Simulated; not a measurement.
## Rock-salt NbC, an end member of the NbC–TiC series (64 atoms): geometry optimisation

The cell holds 64 atoms: 32 Nb and 32 C. Its edges and angles: a = 8.940 Å, b = 8.940 Å, c = 8.940 Å, α = 90.0°, β = 90.0°, γ = 90.0°. It derives from NbC (rock-salt), repeated 2×2×2. rock-salt NbC, 2 x 2 x 2 conventional cells, 0 of 32 Nb sites given to Ti at random (x = 0.000), lattice by Vegard's rule (a = 4.47 A), displaced by a Gaussian of 0.02 A; then relaxed.

* method: Kohn-Sham DFT, PBE, PAW (set soft_2), plane waves
* program: unnamed code
* settings of one run: cutoff 420 eV, 2×2×2 k-mesh, Gaussian occupations, smearing width 0.025 eV
* cost: 3 runs, 7 min in all on 8 threads of Intel Xeon Platinum 8259CL at 2.50GHz (Skylake/Cascade Lake), shared host (the runs of this entry)
* notes: The program’s warnings: near symmetry operation missed by atoms.
* energy change in the relaxation: -9.23 meV/atom
* r.m.s. displacement: 0.041 Å
* largest displacement: 0.088 Å
* free energy per atom: -2402.1388 eV/atom
* density: 7.803 g/cm³
* pressure: 3.63 GPa
* r.m.s. force component: 0.00059 eV/Å
* wall time of the 3 DFT runs: 7 min

Relaxation lowers the energy by 9.23 meV/atom and moves atoms by 0.041 Å r.m.s.; the r.m.s. force component goes from 0.26 to 5.9e-4 eV/Å, the pressure goes from 3.7 to 3.6 GPa. By the final cutoffs no bond was broken or made. The r.m.s. move is of the size of the random displacements put into the start (0.035 Å r.m.s. in three dimensions). From the first step to the last the energy fell by 0.591 eV, and the largest move was 0.09 Å (Nb35). Judged within 0.08 Å, the space group went from Cm to R-3m.

[Hosts, paths, dates, database ids (printed as entryN), source tags and the programs' standing remarks are cut or masked in the printed files.]
